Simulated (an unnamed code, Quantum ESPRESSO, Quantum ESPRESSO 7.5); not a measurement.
# 1 layers of hexagonal BN between Cu(111) leads, 3.2 Å off each face: ballistic transmission

Wanted: the transmission near the Fermi level and the conductance of this junction: 1 layers of hexagonal BN between Cu(111) leads, 3.2 Å off each face.

Main program and level: Quantum ESPRESSO 7.5; plane-wave DFT, LDA, GBRV ultrasoft pseudopotentials (cross-check by the unnamed code with PAW datasets).

### 1. The structure

The cell holds 15 atoms: 13 Cu, 1 B and 1 N. Cell: a = 2.574 Å, b = 2.574 Å, c = 31.619 Å, α = 90.0°, β = 90.0°, γ = 60.0°. It derives from BN. Regions: left lead, 6 atoms (6 Cu); channel, 3 atoms (1 B, 1 N and 1 Cu); right lead, 6 atoms (6 Cu). The structure is stacked along c, and the current runs across the ab planes.

Coordinates:

```cif
data_structure
_symmetry_space_group_name_H-M 'P 1'
_symmetry_Int_Tables_number 1
_cell_length_a 2.5739
_cell_length_b 2.5739
_cell_length_c 31.6187
_cell_angle_alpha 90.000
_cell_angle_beta 90.000
_cell_angle_gamma 60.000
_cell_volume 181.40
loop_
_atom_site_label
_atom_site_type_symbol
_atom_site_fract_x
_atom_site_fract_y
_atom_site_fract_z
_atom_site_occupancy
Cu1 Cu 0.00000 0.00000 0.00000 1
Cu2 Cu 0.33333 0.33333 0.06647 1
Cu3 Cu 0.66667 0.66667 0.13293 1
Cu4 Cu 0.00000 0.00000 0.19940 1
Cu5 Cu 0.33333 0.33333 0.26586 1
Cu6 Cu 0.66667 0.66667 0.33233 1
B7 B 0.66667 0.66667 0.43353 1
N8 N 0.00000 0.00000 0.43353 1
Cu9 Cu 0.66667 0.66667 0.53474 1
Cu10 Cu 0.00000 0.00000 0.60121 1
Cu11 Cu 0.33333 0.33333 0.66767 1
Cu12 Cu 0.66667 0.66667 0.73414 1
Cu13 Cu 0.00000 0.00000 0.80060 1
Cu14 Cu 0.33333 0.33333 0.86707 1
Cu15 Cu 0.66667 0.66667 0.93353 1
```

This run has no spin polarisation although its electron count is odd. A spin-polarised state was not tried and may lie lower.

### 2. Ground state

One periodic cell holds a stretch of lead, the junction and more lead; the atoms stay as built.

Input file scf.in:

```
&control
  prefix = 'scf'
  outdir = './out'
  pseudo_dir = './pseudo'
  calculation = 'scf'
  tprnfor = .true.
/
&system
  ibrav = 0
  nat = 15
  ntyp = 3
  ecutwfc = 40
  ecutrho = 200
  occupations = 'smearing'
  smearing = 'mv'
  degauss = 0.01
/
&electrons
  conv_thr = 1e-07
  mixing_beta = 0.25
  electron_maxstep = 120
  mixing_mode = 'local-TF'
/
ATOMIC_SPECIES
  Cu  63.5460  cu_lda_v1.2.uspp.F.UPF
  B   10.8100  b_lda_v1.4.uspp.F.UPF
  N   14.0070  n_lda_v1.2.uspp.F.UPF
CELL_PARAMETERS angstrom
  2.57386868351903 0.00000000000000 0.00000000000000
  1.28693434175952 2.22903566593269 0.00000000000000
  0.00000000000000 0.00000000000000 31.61865975820285
ATOMIC_POSITIONS crystal
  Cu  0.000000000000 0.000000000000 0.000000000000
  Cu  0.333333333000 0.333333333000 0.066465656543
  Cu  0.666666667000 0.666666667000 0.132931313087
  Cu  0.000000000000 0.000000000000 0.199396969630
  Cu  0.333333333000 0.333333333000 0.265862626173
  Cu  0.666666667000 0.666666667000 0.332328282717
  B   0.666666667000 0.666666667000 0.433534343457
  N   0.000000000000 0.000000000000 0.433534343457
  Cu  0.666666667000 0.666666667000 0.534740404196
  Cu  0.000000000000 0.000000000000 0.601206060740
  Cu  0.333333333000 0.333333333000 0.667671717283
  Cu  0.666666667000 0.666666667000 0.734137373827
  Cu  0.000000000000 0.000000000000 0.800603030370
  Cu  0.333333333000 0.333333333000 0.867068686913
  Cu  0.666666667000 0.666666667000 0.933534343457
K_POINTS automatic
  11 11 1 0 0 0
```

Launch:

```console
$ OMP_NUM_THREADS=1 mpirun -n 4 pw.x -nk 4 -in scf.in > scf.out
```

Log:

```text
Program PWSCF v.7.5 starts
[citation notice left out]

     Parallel version (MPI & OpenMP), running on       4 processor cores
     Number of MPI processes:                 4
     Threads/MPI process:                     1

     MPI processes distributed on     1 nodes
[...]
Current dimensions of program PWSCF are:
     Max number of different atomic species (ntypx) = 10
     Max number of k-points (npk) =  40000
     Max angular momentum in pseudopotentials (lmaxx) =  4
     Message from routine setup:
     using ibrav=0 with symmetry is DISCOURAGED, use correct ibrav instead

     K-points division:     npool     =       4
     Subspace diagonalization in iterative solution of the eigenvalue problem:
     a serial algorithm will be used

     G-vector sticks info
     --------------------
     sticks:   dense  smooth     PW     G-vecs:    dense   smooth      PW
     Sum         313     253     85                58109    41713    8035

     Using Slab Decomposition

     bravais-lattice index     =            0
     lattice parameter (alat)  =       4.8639  a.u.
     unit-cell volume          =    1224.1749 (a.u.)^3
     number of atoms/cell      =           15
     number of atomic types    =            3
     number of electrons       =       255.00
     number of Kohn-Sham states=          154
     kinetic-energy cutoff     =      40.0000  Ry
     charge density cutoff     =     200.0000  Ry
     scf convergence threshold =      1.0E-07
     mixing beta               =       0.2500
     number of iterations used =            8  local-TF  mixing
     Exchange-correlation= SLA  PZ   NOGX NOGC
                           (   1   1   0   0   0   0   0)

     celldm(1)=   4.863907  celldm(2)=   0.000000  celldm(3)=   0.000000
     celldm(4)=   0.000000  celldm(5)=   0.000000  celldm(6)=   0.000000

     crystal axes: (cart. coord. in units of alat)
               a(1) = (   1.000000   0.000000   0.000000 )
               a(2) = (   0.500000   0.866025   0.000000 )
               a(3) = (   0.000000   0.000000  12.284488 )

     reciprocal axes: (cart. coord. in units 2 pi/alat)
               b(1) = (  1.000000 -0.577350  0.000000 )
               b(2) = (  0.000000  1.154701  0.000000 )
               b(3) = (  0.000000  0.000000  0.081403 )

     PseudoPot. # 1 for Cu read from file:
     ./pseudo/cu_lda_v1.2.uspp.F.UPF
     Pseudo is Ultrasoft + core correction, Zval = 19.0
     Generated by new atomic code, or converted to UPF format
     Using radial grid of  867 points,  6 beta functions with:
                l(1) =   0
                l(2) =   0
                l(3) =   1
                l(4) =   1
                l(5) =   2
                l(6) =   2
     Q(r) pseudized with  8 coefficients,  rinner =    1.150   1.150   1.150
                                                       1.150   1.150

     PseudoPot. # 2 for B  read from file:
     ./pseudo/b_lda_v1.4.uspp.F.UPF
     Pseudo is Ultrasoft + core correction, Zval =  3.0
     Generated by new atomic code, or converted to UPF format
     Using radial grid of  781 points,  4 beta functions with:
                l(1) =   0
                l(2) =   0
                l(3) =   1
                l(4) =   1
     Q(r) pseudized with  8 coefficients,  rinner =    1.100   1.100   1.100

     PseudoPot. # 3 for N  read from file:
     ./pseudo/n_lda_v1.2.uspp.F.UPF
     Pseudo is Ultrasoft + core correction, Zval =  5.0
     Generated by new atomic code, or converted to UPF format
     Using radial grid of  729 points,  4 beta functions with:
                l(1) =   0
                l(2) =   0
                l(3) =   1
                l(4) =   1
     Q(r) pseudized with  8 coefficients,  rinner =    0.900   0.900   0.900

     atomic species   valence    mass     pseudopotential
     Cu               19.00    63.54600     Cu( 1.00)
     B                 3.00    10.81000     B ( 1.00)
     N                 5.00    14.00700     N ( 1.00)

      6 Sym. Ops. (no inversion) found

   Cartesian axes

     site n.     atom                  positions (alat units)
         1        Cu     tau(   1) = (   0.0000000   0.0000000   0.0000000  )
         2        Cu     tau(   2) = (   0.5000000   0.2886751   0.8164966  )
         3        Cu     tau(   3) = (   1.0000000   0.5773503   1.6329932  )
         4        Cu     tau(   4) = (   0.0000000   0.0000000   2.4494897  )
         5        Cu     tau(   5) = (   0.5000000   0.2886751   3.2659863  )
         6        Cu     tau(   6) = (   1.0000000   0.5773503   4.0824829  )
         7        B      tau(   7) = (   1.0000000   0.5773503   5.3257476  )
         8        N      tau(   8) = (   0.0000000   0.0000000   5.3257476  )
         9        Cu     tau(   9) = (   1.0000000   0.5773503   6.5690122  )
        10        Cu     tau(  10) = (   0.0000000   0.0000000   7.3855088  )
        11        Cu     tau(  11) = (   0.5000000   0.2886751   8.2020054  )
        12        Cu     tau(  12) = (   1.0000000   0.5773503   9.0185020  )
        13        Cu     tau(  13) = (   0.0000000   0.0000000   9.8349986  )
        14        Cu     tau(  14) = (   0.5000000   0.2886751  10.6514951  )
        15        Cu     tau(  15) = (   1.0000000   0.5773503  11.4679917  )

     number of k points=    16  Marzari-Vanderbilt smearing, width (Ry)=  0.0100
                       cart. coord. in units 2pi/alat
        k(    1) = (   0.0000000   0.0000000   0.0000000), wk =   0.0165289
        k(    2) = (   0.0000000   0.1049728   0.0000000), wk =   0.0991736
        k(    3) = (   0.0000000   0.2099456   0.0000000), wk =   0.0991736
        k(    4) = (   0.0000000   0.3149183   0.0000000), wk =   0.0991736
        k(    5) = (   0.0000000   0.4198911   0.0000000), wk =   0.0991736
        k(    6) = (   0.0000000   0.5248639   0.0000000), wk =   0.0991736
        k(    7) = (   0.0909091   0.1574592   0.0000000), wk =   0.0991736
        k(    8) = (   0.0909091   0.2624319   0.0000000), wk =   0.1983471
        k(    9) = (   0.0909091   0.3674047   0.0000000), wk =   0.1983471
        k(   10) = (   0.0909091   0.4723775   0.0000000), wk =   0.1983471
[...]
k(   16) = (   0.2727273  -0.5773503   0.0000000), wk =   0.0991736

     Dense  grid:    58109 G-vectors     FFT dimensions: (  24,  24, 270)

     Smooth grid:    41713 G-vectors     FFT dimensions: (  20,  20, 243)

     Estimated max dynamical RAM per process >     201.74 MB

     Estimated total dynamical RAM >     764.39 MB

     Check: negative core charge=   -0.000001

[...]
-55.8468 -55.8455 -55.8451 -55.8446 -55.8416 -55.8396 -55.8387 -55.8380
   -55.8378 -55.8294 -55.8256 -55.8231 -55.8223 -55.8211 -55.8193 -55.8193
   -55.8171 -55.8164 -55.8082 -55.8078 -55.7938 -55.7934 -55.5763 -55.5745
   -55.5594 -55.5576 -55.5364 -55.5349  -4.6861   5.4274   5.5653   5.8053
     6.1060   6.5265   6.8473   7.3353   7.4802   8.0972   8.1107   8.4752
     8.8818   9.0555   9.1747   9.1957   9.3281  10.0126  10.0742  10.1536
    10.1962  10.2133  10.2588  10.2714  10.3232  10.3575  10.3985  10.4399
    10.4518  10.5176  10.5936  10.6169  10.6927  10.7098  10.7684  10.7814
    10.7873  10.8099  10.8109  10.8318  10.8521  10.8947  10.9210  10.9552
    10.9686  10.9744  11.0045  11.0106  11.0249  11.0521  11.0911  11.0995
    11.1399  11.1573  11.1769  11.2351  11.2531  11.2967  11.3026  11.3727
    11.3821  11.4428  11.5048  11.5083  11.5636  11.5658  11.6150  11.6669
    11.7088  11.7409  11.8343  11.9263  11.9460  12.0052  12.0593  12.0688
    12.1395  12.4835  12.9447  13.4176  14.2782  14.7844  15.4260  18.0099
    19.2184  19.9808  21.2456  21.7026  22.5341  22.6801  24.6633  24.8870
    25.2012  26.6478  26.9041  27.0700  27.2443  27.5517  27.9772  28.2229
    28.4575  29.0009

          k = 0.0000 0.3149 0.0000 (  5212 PWs)   bands (ev):

   -98.0345 -98.0341 -98.0337 -98.0333 -98.0269 -98.0183 -98.0179 -98.0175
   -98.0167 -97.9871 -97.9867 -97.7308 -97.7291 -55.8987 -55.8965 -55.8936
   -55.8926 -55.8859 -55.8849 -55.8830 -55.8797 -55.8772 -55.8736 -55.8609
   -55.8593 -55.8538 -55.8533 -55.8528 -55.8509 -55.8504 -55.8469 -55.8440
   -55.8425 -55.8349 -55.8319 -55.8305 -55.8285 -55.8285 -55.8275 -55.8261
   -55.8239 -55.8225 -55.8153 -55.8149 -55.7992 -55.7989 -55.5978 -55.5960
   -55.5649 -55.5631 -55.5342 -55.5328  -3.9994   6.2360   6.6102   6.7320
     6.9430   7.2030   7.5575   7.8312   8.2242   8.3225   8.6021   8.7574
     9.0326   9.2694   9.4634   9.5559   9.5951   9.6936   9.7394   9.8077
     9.8860   9.9821  10.0765  10.1855  10.2051  10.2542  10.2956  10.3376
    10.3659  10.4035  10.4656  10.5720  10.6645  10.7253  10.7677  10.7944
    10.8024  10.8162  10.8475  10.8576  10.9154  10.9214  10.9750  11.0124
    11.0222  11.0553  11.1119  11.1460  11.1942  11.2520  11.3035  11.3572
    11.3925  11.4093  11.4272  11.4514  11.4711  11.4780  11.4916  11.5180
    11.5711  11.5714  11.6261  11.6762  11.6883  11.7173  11.7483  11.7839
    11.8021  11.8496  11.8763  11.9359  12.0176  12.0720  12.0857  12.2294
    12.5786  13.0981  13.7608  14.4304  15.4303  16.1657  16.9676  18.7000
    19.5018  20.5607  20.6772  21.6927  22.5553  22.9924  23.2537  23.3844
    23.6127  23.8672  24.0954  24.5488  25.0764  25.7314  25.8311  26.1222
    26.4716  27.1948

          k = 0.0000 0.4199 0.0000 (  5220 PWs)   bands (ev):

   -98.0319 -98.0314 -98.0313 -98.0309 -98.0242 -98.0162 -98.0159 -98.0156
   -98.0152 -97.9849 -97.9845 -97.7286 -97.7268 -55.9127 -55.9121 -55.9082
   -55.9066 -55.9004 -55.8985 -55.8954 -55.8898 -55.8846 -55.8773 -55.8723
   -55.8654 -55.8596 -55.8589 -55.8584 -55.8562 -55.8557 -55.8531 -55.8494
   -55.8485 -55.8442 -55.8412 -55.8361 -55.8334 -55.8325 -55.8322 -55.8307
   -55.8283 -55.8268 -55.8178 -55.8175 -55.8042 -55.8038 -55.6175 -55.6157
   -55.5700 -55.5682 -55.5323 -55.5308  -3.1738   4.4955   7.9169   7.9991
     8.0289   8.1289   8.2901   8.4636   8.6236   8.7847   8.9417   9.0657
     9.2362   9.3623   9.4401   9.4548   9.4891   9.5506   9.6111   9.6314
     9.6840   9.7792   9.8927  10.0384  10.1600  10.3307  10.4535  10.5089
    10.5916  10.6219  10.6505  10.6826  10.6887  10.7098  10.7470  10.7601
    10.7757  10.8436  10.8444  10.9178  10.9508  11.0462  11.0799  11.2211
    11.2319  11.3597  11.4141  11.4972  11.5572  11.6155  11.6764  11.7070
    11.7734  11.7816  11.7900  11.8003  11.8284  11.8351  11.8422  11.8551
    11.8848  11.9039  11.9087  11.9133  11.9224  11.9537  12.0085  12.0124
    12.0483  12.0594  12.0754  12.0804  12.1296  12.1333  12.2175  12.7249
    13.3047  14.0135  14.8103  15.6402  16.5453  17.3847  17.8216  18.5663
    19.0993  19.3231  19.6342  19.7578  20.2748  20.9336  21.1942  21.4636
    21.6904  22.0995  22.2950  22.8865  23.0555  23.7403  24.3251  24.6240
    25.2056  25.4407

          k = 0.0000 0.5249 0.0000 (  5226 PWs)   bands (ev):

   -98.0303 -98.0299 -98.0298 -98.0295 -98.0226 -98.0150 -98.0147 -98.0144
   -98.0142 -97.9836 -97.9832 -97.7272 -97.7255 -55.9242 -55.9235 -55.9192
   -55.9177 -55.9110 -55.9079 -55.9053 -55.9000 -55.8957 -55.8744 -55.8740
   -55.8625 -55.8622 -55.8617 -55.8594 -55.8588 -55.8584 -55.8527 -55.8525
   -55.8516 -55.8494 -55.8456 -55.8393 -55.8364 -55.8353 -55.8351 -55.8334
   -55.8309 -55.8296 -55.8191 -55.8187 -55.8072 -55.8068 -55.6292 -55.6274
   -55.5730 -55.5712 -55.5311 -55.5297  -2.5041   3.3333   7.7198   8.5775
     8.6514   8.7689   8.8450   8.8882   8.9093   8.9596   9.0153   9.0622
     9.1780   9.3072   9.3149   9.3533   9.4197   9.4500   9.4970   9.5460
     9.6589   9.7961   9.9410  10.1387  10.2747  10.4374  10.4985  10.5806
    10.6016  10.6333  10.6451  10.6692  10.6994  10.7174  10.7895  10.8023
    10.9017  10.9063  11.0484  11.0504  11.2066  11.2085  11.3276  11.3656
    11.4972  11.5337  11.6396  11.6924  11.8131  11.8276  11.9179  11.9293
    11.9846  11.9928  11.9989  12.0077  12.0111  12.0199  12.0201  12.0327
    12.0611  12.0712  12.0818  12.1016  12.1066  12.1267  12.1483  12.3032
    12.3048  12.4804  12.8091  13.1269  13.3791  13.5637  13.7278  13.9819
    14.3938  14.8596  15.2833  15.6626  15.8276  16.0003  16.2171  17.4355
    17.6196  17.9211  18.3882  18.5843  19.3455  19.6866  20.3800  20.7839
    20.9565  21.1262  21.5227  21.8157  22.3411  22.7968  23.2116  23.9178
    24.2654  24.8360

[...]
the Fermi energy is    13.6728 ev

!    total energy              =   -5272.71069101 Ry
     estimated scf accuracy    <       0.00000005 Ry
     smearing contrib. (-TS)   =      -0.00046349 Ry
     internal energy E=F+TS    =   -5272.71022752 Ry

     The total energy is F=E-TS. E is the sum of the following terms:
     one-electron contribution =   -7895.39361743 Ry
     hartree contribution      =    4081.05546798 Ry
     xc contribution           =    -505.05426906 Ry
     ewald contribution        =    -953.31780902 Ry

     convergence has been achieved in  23 iterations

     Forces acting on atoms (cartesian axes, Ry/au):

     atom    1 type  1   force =     0.00000000    0.00000000   -0.00072276
     atom    2 type  1   force =     0.00000000    0.00000000   -0.00047636
     atom    3 type  1   force =     0.00000000    0.00000000    0.00004051
     atom    4 type  1   force =     0.00000000    0.00000000    0.00128526
     atom    5 type  1   force =     0.00000000    0.00000000    0.00229502
     atom    6 type  1   force =     0.00000000    0.00000000   -0.02146348
     atom    7 type  2   force =     0.00000000    0.00000000   -0.00006625
     atom    8 type  3   force =     0.00000000    0.00000000   -0.00004092
     atom    9 type  1   force =     0.00000000    0.00000000    0.02153068
     atom   10 type  1   force =     0.00000000    0.00000000   -0.00234601
     atom   11 type  1   force =     0.00000000    0.00000000   -0.00123730
     atom   12 type  1   force =     0.00000000    0.00000000   -0.00003324
     atom   13 type  1   force =     0.00000000    0.00000000    0.00050686
     atom   14 type  1   force =     0.00000000    0.00000000    0.00072202
     atom   15 type  1   force =     0.00000000    0.00000000    0.00000597

     Total force =     0.030655     Total SCF correction =     0.001987

[...]
=------------------------------------------------------------------------------=
   JOB DONE.
=------------------------------------------------------------------------------=
```

Elapsed: 3 min, on 4 MPI ranks of Arm Neoverse V2, shared host; peak memory 0.92 GiB.

This step gave:

- free energy: -71738.8836 eV
- Fermi energy: 13.67 eV

The program's own clock; routines nest. Time by routine:

```tsv
routine	wall time (s)	calls
PWSCF	178.8	1
electrons	174.6	1
c_bands	157.8	23
cegterg	143.3	92
h_psi	57.07	456
fftw	30.28	79520
vloc_psi	28.89	456
calbec	20.43	564
sum_band	14.04	23
add_vuspsi	13.74	456
s_psi	13.72	456
h_psi:calbec	13.65	456
cdiaghg	11.28	452
init_run	2.73	1
```

The run needed 23 iterations to bring the estimated error under 1e-07 Ry; the largest force on any atom, held or free, is 0.55 eV/Å.

(Continued in part 2 of 3.)

[Logs are printed without paths, hosts, clocks, repeated set-up lines and the standing remarks that a program may print on its own settings, such as how far it seeks lower states.]

[Hosts, paths, dates, database ids (printed as entryN), source tags and the programs' standing remarks are cut or masked in the printed files.]

[Maps of the electrostatic potential energy from the unnamed code leave out the sawtooth potential of an applied field or a dipole correction, so their vacuum need not be flat; planar profiles and work functions include it.]
